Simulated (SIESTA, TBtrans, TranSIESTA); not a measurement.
**Green-function transport: Zr chain with one C atom in line (relaxed at zero bias, lead layers held)**

Wanted: T(E) and the current-voltage curve of Zr chain with one C atom in line (relaxed at zero bias, lead layers held). The current runs along the third cell vector; the first and last atoms are layers of the leads.

Main program and level: SIESTA 5.4.2, TranSIESTA 5.4.2 and TBtrans 5.4.2; LDA, numerical atomic orbitals (DZP), PseudoDojo norm-conserving files converted to PSML; Green functions with half-infinite leads, in the first sound run; inputs show where later runs differ.

## Step 1: Set-up

The cell holds 11 atoms: 10 Zr and 1 C. Cell: a = 9.000 Å, b = 9.000 Å, c = 27.060 Å, α = 90.0°, β = 90.0°, γ = 90.0°. Regions: left electrode layer, 3 atoms (3 Zr); scattering region, 5 atoms (4 Zr and 1 C); right electrode layer, 3 atoms (3 Zr). Vacuum lies along a and b. The structure's axis is c.

## Step 2: Relaxation with the leads held

The cell was put together by a script, and a conductance hangs on how the channel binds, so the channel relaxes first, in a cell of fixed length. The input lists the atoms that are held; the electrode layers are among them, since they must match the electrode run.

File RELAX.fdf:

```
SystemLabel RELAX
NumberOfAtoms 11
NumberOfSpecies 2
%block ChemicalSpeciesLabel
  1 40 Zr
  2 6 C
%endblock ChemicalSpeciesLabel
LatticeConstant 1.0 Ang
%block LatticeVectors
  9.000000 0.000000 0.000000
  0.000000 9.000000 0.000000
  0.000000 0.000000 27.060400
%endblock LatticeVectors
AtomicCoordinatesFormat Ang
%block AtomicCoordinatesAndAtomicSpecies
  4.500000 4.500000 1.300000 1
  4.500000 4.500000 3.900000 1
  4.500000 4.500000 6.500000 1
  4.500000 4.500000 9.100000 1
  4.500000 4.500000 11.700000 1
  4.500000 4.500000 13.530200 2
  4.500000 4.500000 15.360400 1
  4.500000 4.500000 17.960400 1
  4.500000 4.500000 20.560400 1
  4.500000 4.500000 23.160400 1
  4.500000 4.500000 25.760400 1
%endblock AtomicCoordinatesAndAtomicSpecies
XC.Functional LDA
XC.Authors PW92
PAO.BasisSize DZP
PAO.EnergyShift 0.01 Ry
PAO.SplitNorm 0.15
Mesh.Cutoff 300 Ry
ElectronicTemperature 800 K
Spin non-polarized
MaxSCFIterations 100
SCF.MustConverge false
SCF.DM.Tolerance 0.0002
SCF.H.Tolerance 0.002 eV
SCF.Mixer.Method Pulay
SCF.Mixer.Weight 0.1
SCF.Mixer.History 10
WriteMullikenPop 1
%block kgrid.MonkhorstPack
  1 0 0 0.0
  0 1 0 0.0
  0 0 4 0.0
%endblock kgrid.MonkhorstPack
MD.TypeOfRun Broyden
MD.Steps 40
MD.MaxForceTol 0.05 eV/Ang
MD.MaxDispl 0.15 Ang
Geometry.Must.Converge false
WriteForces true
WriteMDXmol true
%block Geometry.Constraints
  atom [1 -- 3]
  atom [9 -- 11]
%endblock Geometry.Constraints
```

On the command line:

```bash
OMP_NUM_THREADS=1 mpirun -n 4 siesta RELAX.fdf > relax.out
```

Output:

```text
[set-up: chosen lines alone; mixer, timer, moment and ruler lines and repeats of a warning are left out throughout]
                           *  WELCOME TO SIESTA  *
reinit: Reading from file RELAX.fdf
reinit: System Label: RELAX
Semicore shell(s) with  8 electrons included in the valence for Zr
%block PAO.Basis                 # Define Basis set
# WARNING: This information might be incomplete!
Zr                    5                    # Species label, number of l-shells
 n=4   0   1                         # n, l, Nzeta
   3.170
   1.000
 n=5   0   2                         # n, l, Nzeta
   7.827      5.913
   1.000      1.000
 n=4   1   1                         # n, l, Nzeta
   3.640
   1.000
 n=5   1   1                         # n, l, Nzeta
   7.827
   1.000
 n=4   2   2                         # n, l, Nzeta
   6.192      4.334
   1.000      1.000
C                     2                    # Species label, number of l-shells
 n=2   0   2                         # n, l, Nzeta
   4.511      3.076
   1.000      1.000
 n=2   1   2 P   1                   # n, l, Nzeta, Polarization, NzetaPol
   5.414      3.684
   1.000      1.000
%endblock PAO.Basis
siesta: System type = chain
initatomlists: Number of atoms, orbitals, and projectors:     11   203   188
redata: Spin configuration                          = none
redata: Mesh Cutoff                                 =   300.0000 Ry
redata: Max. number of SCF Iter                     =      100
Total number of electrons:   124.000000
siesta: k-grid: Number of k-points = 3
  [ 1 -- 3 ]
  [ 9 -- 11 ]
                        Begin Broyden opt. move =      0
Attempting to read DM from file... Failed...
InitMesh: MESH = 96 x 96 x 288 = 2654208
InitMesh: Mesh cutoff (required, used) =   300.000   313.053 Ry
[...]
iscf     Eharris(eV)        E_KS(eV)     FreeEng(eV)     dDmax    Ef(eV) dHmax(eV)
   scf:    1   -13814.465925   -13882.383682   -13882.575707  1.212105 -3.521699 26.369386
   scf:    2   -13879.919122   -13888.567665   -13888.826749  0.299084 -3.412012  8.701891
   scf:    3   -13882.296802   -13893.350554   -13893.565809  0.302409 -3.360707 14.311823
   scf:    4   -13900.617044   -13899.415819   -13899.680294  0.140919 -3.227605  1.478674
   scf:    5   -13899.921470   -13899.712922   -13900.027970  0.049681 -3.162761  0.938859
   scf:    6   -13900.315103   -13900.044492   -13900.462601  0.047735 -3.094544  0.646589
   scf:    7   -13900.202059   -13900.165536   -13900.693372  0.067911 -3.068524  0.552479
   scf:    8   -13898.883630   -13899.795079   -13900.349757  0.073782 -3.082280  1.855312
   scf:    9   -13899.545968   -13900.064134   -13900.634976  0.060779 -3.091553  1.359980
   scf:   10   -13900.142792   -13900.121207   -13900.698680  0.018613 -3.099212  0.870836
   scf:   11   -13899.944425   -13900.127726   -13900.708410  0.037757 -3.093834  0.837633
   scf:   12   -13900.096955   -13900.114804   -13900.694381  0.004427 -3.093993  0.971669
[... 66 or more further cycles, with the geometry moves between them ...]
   scf:   15   -13900.601018   -13900.601098   -13901.200496  0.000248 -3.116433  0.001079
   scf:   16   -13900.601052   -13900.601075   -13901.200496  0.000046 -3.116495  0.000876
SCF Convergence by DM+H criterion
max |DM_out - DM_in|         :     0.0000464367
max |H_out - H_in|      (eV) :     0.0008757029
SCF cycle converged after 16 iterations
[...]
siesta: E_KS(eV) =           -13900.6011
[...]
Max    0.145673    constrained
[...]
Begin Broyden opt. move =      5
[...]
InitMesh: MESH = 96 x 96 x 288 = 2654208
InitMesh: Mesh cutoff (required, used) =   300.000   313.053 Ry
[...]
iscf     Eharris(eV)        E_KS(eV)     FreeEng(eV)     dDmax    Ef(eV) dHmax(eV)
   scf:    1   -13900.541220   -13900.590643   -13901.191110  0.008878 -3.114186  0.285100
   scf:    2   -13830.689840   -13877.459944   -13877.980668  0.380029 -3.162172 17.582211
   scf:    3   -13901.248377   -13900.601625   -13901.199489  0.374017 -3.113620  0.133198
   scf:    4   -13900.602183   -13900.602560   -13901.200979  0.002184 -3.113822  0.048687
   scf:    5   -13900.602394   -13900.602648   -13901.201152  0.001409 -3.114036  0.036669
   scf:    6   -13900.602006   -13900.602561   -13901.201080  0.001179 -3.114095  0.052277
   scf:    7   -13900.602705   -13900.602731   -13901.201299  0.000887 -3.114231  0.013089
   scf:    8   -13900.602583   -13900.602664   -13901.201321  0.000315 -3.114429  0.008838
   scf:    9   -13900.602507   -13900.602590   -13901.201340  0.000296 -3.114633  0.003960
   scf:   10   -13900.602483   -13900.602538   -13901.201345  0.000176 -3.114770  0.001518
SCF Convergence by DM+H criterion
max |DM_out - DM_in|         :     0.0001758940
max |H_out - H_in|      (eV) :     0.0015184573
SCF cycle converged after 10 iterations
[...]
siesta: E_KS(eV) =           -13900.6025
[...]
Max    0.031414    constrained
[...]
outcoor: Relaxed atomic coordinates (Ang):
[...]
siesta: Final energy (eV):
siesta:  Band Struct. =   -3068.431812
siesta:       Kinetic =    4088.980431
siesta:       Hartree =    9308.498474
siesta:         Edftu =       0.000000
siesta:       Eso     =       0.000000
siesta:    Ext. field =       0.000000
siesta:         Exch. =   -2476.889102
siesta:         Corr. =    -274.820849
siesta:     Bulk bias =       0.000000
siesta:   Exch.-corr. =   -2751.709951
siesta:  Ion-electron =  -23480.461793
siesta:       Ion-ion =   -1065.909699
siesta:       Ekinion =       0.000000
siesta: D3 dispersion =       0.000000
siesta:         Total =  -13900.602538
siesta:         Fermi =      -3.114770
siesta: Atomic forces (eV/Ang):
siesta:      1    0.000000   -0.000000    0.078333
siesta:      2   -0.000000    0.000000    0.161698
siesta:      3    0.000000   -0.000000   -0.738648
siesta:      4    0.000000   -0.000000   -0.000512
siesta:      5    0.000000   -0.000000    0.031414
siesta:      6   -0.000000    0.000000    0.000072
siesta:      7   -0.000000    0.000000   -0.031156
siesta:      8    0.000000   -0.000000    0.000503
siesta:      9    0.000000   -0.000000    0.738346
siesta:     10   -0.000000    0.000000   -0.161544
siesta:     11   -0.000000    0.000000   -0.078386
siesta: ----------------------------------------
siesta:    Tot    0.000000   -0.000000    0.000121
[...]
WARNING: BASIS_ENTHALPY and BASIS_HARRIS_ENTHALPY files are deprecated. They will be removed in future releases.
[...]
Mulliken Atomic Populations:
Atom #   charge [q] valence [e]  Species
     1    -0.006533   12.006533  Zr
     2     0.025351   11.974649  Zr
     3     0.002872   11.997128  Zr
     4    -0.055644   12.055644  Zr
     5     0.178339   11.821661  Zr
     6    -0.288775    4.288775  C
     7     0.178336   11.821664  Zr
     8    -0.055619   12.055619  Zr
     9     0.002849   11.997151  Zr
    10     0.025358   11.974642  Zr
    11    -0.006535   12.006535  Zr
--------------------
 Total    -0.000000
[...]
Job completed
Job completed
```

Wall time 52 s (4 MPI ranks of Arm Neoverse V1, shared host); peak memory 1.2 GiB.

Relaxation path:

```
step  energy less that of the first step (eV)
   1                                   0.0000
   2                                  -0.3744
   3                                  -0.4200
   4                                  -0.4110
   5                                  -0.4221
```

The atoms that moved most (Å):

| atom | dx | dy | dz | length |
| --- | --- | --- | --- | --- |
| Zr5 | 0.000 | 0.000 | -0.128 | 0.128 |
| Zr7 | 0.000 | 0.000 | 0.128 | 0.128 |
| Zr8 | 0.000 | 0.000 | 0.037 | 0.037 |
| Zr4 | 0.000 | 0.000 | -0.037 | 0.037 |

Final coordinates:

```cif
data_structure
_symmetry_space_group_name_H-M 'P 1'
_symmetry_Int_Tables_number 1
_cell_length_a 9.0000
_cell_length_b 9.0000
_cell_length_c 27.0604
_cell_angle_alpha 90.000
_cell_angle_beta 90.000
_cell_angle_gamma 90.000
_cell_volume 2191.89
loop_
_atom_site_label
_atom_site_type_symbol
_atom_site_fract_x
_atom_site_fract_y
_atom_site_fract_z
_atom_site_occupancy
Zr1 Zr 0.50000 0.50000 0.04804 1
Zr2 Zr 0.50000 0.50000 0.14412 1
Zr3 Zr 0.50000 0.50000 0.24020 1
Zr4 Zr 0.50000 0.50000 0.33492 1
Zr5 Zr 0.50000 0.50000 0.42762 1
C6 C 0.50000 0.50000 0.50000 1
Zr7 Zr 0.50000 0.50000 0.57238 1
Zr8 Zr 0.50000 0.50000 0.66508 1
Zr9 Zr 0.50000 0.50000 0.75980 1
Zr10 Zr 0.50000 0.50000 0.85588 1
Zr11 Zr 0.50000 0.50000 0.95196 1
```

This step gave:

| Item | Value |
| --- | --- |
| free energy | -13901.2013 eV |
| Fermi energy | -3.115 eV |
| orbitals | 203 |
| largest force component on a free atom | 0.03141 eV/Å |
| geometry steps | 6 |

The path lists 5 of the run's 6 geometries; the energy of the last one is missing from the table. From the first geometry to the last the energy changes by -0.424 eV.

## Step 3: Bulk run of the lead

This step: LDA, numerical atomic orbitals (DZP), PseudoDojo norm-conserving files converted to PSML; periodic bulk run (SIESTA 5.4.2).

System of this step: principal layer of the lead. The cell holds 3 atoms: 3 Zr. Cell: a = 9.000 Å, b = 9.000 Å, c = 7.800 Å, α = 90.0°, β = 90.0°, γ = 90.0°. Vacuum lies along a and b. The structure's axis is c.

The half-infinite leads enter through self-energies, which come from the Hamiltonian of one bulk principal layer. This run also gives the lead's Fermi level, to which the junction is matched.

File ELEC.fdf:

```
SystemLabel ELEC
NumberOfAtoms 3
NumberOfSpecies 2
%block ChemicalSpeciesLabel
  1 40 Zr
  2 6 C
%endblock ChemicalSpeciesLabel
LatticeConstant 1.0 Ang
%block LatticeVectors
  9.000000 0.000000 0.000000
  0.000000 9.000000 0.000000
  0.000000 0.000000 7.800000
%endblock LatticeVectors
AtomicCoordinatesFormat Ang
%block AtomicCoordinatesAndAtomicSpecies
  4.500000 4.500000 1.300000 1
  4.500000 4.500000 3.900000 1
  4.500000 4.500000 6.500000 1
%endblock AtomicCoordinatesAndAtomicSpecies
XC.Functional LDA
XC.Authors PW92
PAO.BasisSize DZP
PAO.EnergyShift 0.01 Ry
PAO.SplitNorm 0.15
Mesh.Cutoff 300 Ry
ElectronicTemperature 300 K
Spin non-polarized
MaxSCFIterations 200
SCF.MustConverge true
SCF.DM.Tolerance 0.0001
SCF.H.Tolerance 0.001 eV
SCF.Mixer.Method Pulay
SCF.Mixer.Weight 0.1
SCF.Mixer.History 10
WriteMullikenPop 1
%block kgrid.MonkhorstPack
  1 0 0 0.0
  0 1 0 0.0
  0 0 40 0.0
%endblock kgrid.MonkhorstPack
Diag.ParallelOverK true
TS.HS.Save true
TS.DE.Save true
```

On the command line:

```bash
OMP_NUM_THREADS=1 mpirun -n 4 siesta ELEC.fdf > main.lead.out
```

Output:

```text
[set-up: chosen lines alone; mixer, timer, moment and ruler lines and repeats of a warning are left out throughout]
                           *  WELCOME TO SIESTA  *
reinit: Reading from file ELEC.fdf
reinit: System Label: ELEC
Semicore shell(s) with  8 electrons included in the valence for Zr
%block PAO.Basis                 # Define Basis set
# WARNING: This information might be incomplete!
Zr                    5                    # Species label, number of l-shells
 n=4   0   1                         # n, l, Nzeta
   3.170
   1.000
 n=5   0   2                         # n, l, Nzeta
   7.827      5.913
   1.000      1.000
 n=4   1   1                         # n, l, Nzeta
   3.640
   1.000
 n=5   1   1                         # n, l, Nzeta
   7.827
   1.000
 n=4   2   2                         # n, l, Nzeta
   6.192      4.334
   1.000      1.000
C                     2                    # Species label, number of l-shells
 n=2   0   2                         # n, l, Nzeta
   4.511      3.076
   1.000      1.000
 n=2   1   2 P   1                   # n, l, Nzeta, Polarization, NzetaPol
   5.414      3.684
   1.000      1.000
%endblock PAO.Basis
siesta: System type = chain
initatomlists: Number of atoms, orbitals, and projectors:      3    57    54
redata: Spin configuration                          = none
redata: Mesh Cutoff                                 =   300.0000 Ry
redata: Max. number of SCF Iter                     =      200
Total number of electrons:    36.000000
siesta: k-grid: Number of k-points = 21
Attempting to read DM from file... Failed...
InitMesh: MESH = 96 x 96 x 90 = 829440
InitMesh: Mesh cutoff (required, used) =   300.000   314.456 Ry
[...]
iscf     Eharris(eV)        E_KS(eV)     FreeEng(eV)     dDmax    Ef(eV) dHmax(eV)
   scf:    1    -4111.766435    -4120.976999    -4120.985430  0.938214 -3.434684  2.130516
   scf:    2    -4121.276494    -4121.129854    -4121.137750  0.045921 -3.317206  1.696608
   scf:    3    -4121.767923    -4121.500956    -4121.520770  0.162374 -2.902755  0.696041
   scf:    4    -4121.658967    -4121.596390    -4121.632606  0.093361 -3.075663  0.281641
   scf:    5    -4121.549622    -4121.584149    -4121.624821  0.060271 -3.002024  0.263506
   scf:    6    -4121.559369    -4121.572769    -4121.613620  0.030075 -3.078298  0.225495
   scf:    7    -4121.620230    -4121.603840    -4121.641060  0.064518 -2.977115  0.040206
   scf:    8    -4121.603420    -4121.603643    -4121.640725  0.002324 -2.976488  0.039573
   scf:    9    -4121.603593    -4121.603769    -4121.641490  0.009290 -2.991230  0.003159
   scf:   10    -4121.603781    -4121.603775    -4121.641489  0.000177 -2.991199  0.002607
mix: Pulay -- inversion failed, > SVD [rank/size] 5 / 9
   scf:   11    -4121.603760    -4121.603768    -4121.641489  0.000116 -2.991430  0.001996
   scf:   12    -4121.603756    -4121.603762    -4121.641490  0.000078 -2.991644  0.001343
   scf:   13    -4121.603723    -4121.603743    -4121.641491  0.000296 -2.992164  0.000116
   scf:   14    -4121.603741    -4121.603742    -4121.641491  0.000014 -2.992163  0.000009
SCF Convergence by DM+H criterion
max |DM_out - DM_in|         :     0.0000144008
max |H_out - H_in|      (eV) :     0.0000087124
SCF cycle converged after 14 iterations
[...]
siesta: E_KS(eV) =            -4121.6037
[...]
Max    0.000000    constrained
[...]
siesta: Final energy (eV):
siesta:  Band Struct. =    -905.271640
siesta:       Kinetic =    1194.538891
siesta:       Hartree =    2711.217475
siesta:         Edftu =       0.000000
siesta:       Eso     =       0.000000
siesta:    Ext. field =       0.000000
siesta:         Exch. =    -727.989230
siesta:         Corr. =     -80.375333
siesta:     Bulk bias =       0.000000
siesta:   Exch.-corr. =    -808.364562
siesta:  Ion-electron =   -6852.851937
siesta:       Ion-ion =    -366.143609
siesta:       Ekinion =       0.000000
siesta: D3 dispersion =       0.000000
siesta:         Total =   -4121.603742
siesta:         Fermi =      -2.992163
[...]
WARNING: BASIS_ENTHALPY and BASIS_HARRIS_ENTHALPY files are deprecated. They will be removed in future releases.
[...]
Mulliken Atomic Populations:
Atom #   charge [q] valence [e]  Species
     1    -0.000000   12.000000  Zr
     2     0.000000   12.000000  Zr
     3     0.000000   12.000000  Zr
--------------------
 Total     0.000000
[...]
Job completed
Job completed
```

Run time: 3.5 s. Hardware: 4 MPI ranks; peak memory 0.83 GiB.

This step gave:

| Property | Result |
| --- | --- |
| free energy | -4121.6415 eV |
| Fermi energy | -2.992 eV |
| orbitals | 57 |
| largest coupling past the next principal layer | 0 eV |

SIESTA lists orbital radii in bohr. The longest on the lead's atoms, 7.83 bohr, is 4.14 Å, so two such orbitals overlap up to 8.28 Å; the nearest atoms of layers two apart are 10.40 Å apart. The projectors of the pseudopotentials let the Hamiltonian reach a little farther than the overlap.

The open system couples each principal layer to its neighbours alone. The stored Hamiltonian has no element past the next layer.

(Continued in part 2 of 5.)

[Logs are printed without paths, hosts, clocks, repeated set-up lines and the standing remarks that a program may print on its own settings, such as how far it seeks lower states.]

[Hosts, paths, dates, database ids (printed as entryN), source tags and the programs' standing remarks are cut or masked in the printed files.]

[The hand estimate by Mott's formula is printed only where it lies within 25 % of the full integral.]
